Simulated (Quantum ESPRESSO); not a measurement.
# Energy and gap at +3 % biaxial strain: 2H-ZrCl2, 1 layer

**Set-up.** Quantum ESPRESSO 7.5 driven by ASE, PBE, GBRV ultrasoft, ESM (bc1); atomic heights clamped; cell area 10.086 Å² at zero strain.

```
strain (%)  energy (meV a cell)  gap on the mesh (eV)
        −3                74.91                 0.960
      −1.5                17.77                 0.994
         0                 0.00                 1.022
      +1.5                17.20                 1.046
```

To predict: What are energy and gap at +3 %, and how stiff is the sheet?

**Fit.** About zero, E'' = (17.77 + 17.20 − 2 × 0.00)/1.5² = 15.54 meV per %² and E' = (17.20 − 17.77)/3 = −0.19 meV per %. With E = A K ε², where K = (C11 + C22)/2 + C12 (C11 + C12 for a hexagonal sheet), K = 15.54 × 10/(2 × 10.086) × 16.02 = 123 N/m. The parabola gives E(+3 %) = 0.00 + 3 × (−0.19) + 4.5 × 15.54 = 69.4 meV. Continuing the last slope, the gap is 2 × 1.046 − 1.022 = 1.070 eV.

What the calculation gave: E = 65.4 meV and the gap 1.064 eV. The parabola misses by +4.0 meV, too high, since bonds soften under tension. The gap's line misses by +0.006 eV.

**Limits.** Clamped heights stiffen sheets with several planes. Semilocal gap, no spin-orbit coupling.

The run (Quantum ESPRESSO, whole script of 5 runs, PBE, ZrCl2, k-mesh 12×12×1, cutoff 40 Ry) took 5.4 min on 2 MPI ranks of Intel Xeon Platinum 8259CL at 2.50GHz (Skylake/Cascade Lake), shared host.

[Logs are printed without paths, hosts, clocks, repeated set-up lines and the standing remarks that a program may print on its own settings, such as how far it seeks lower states.]
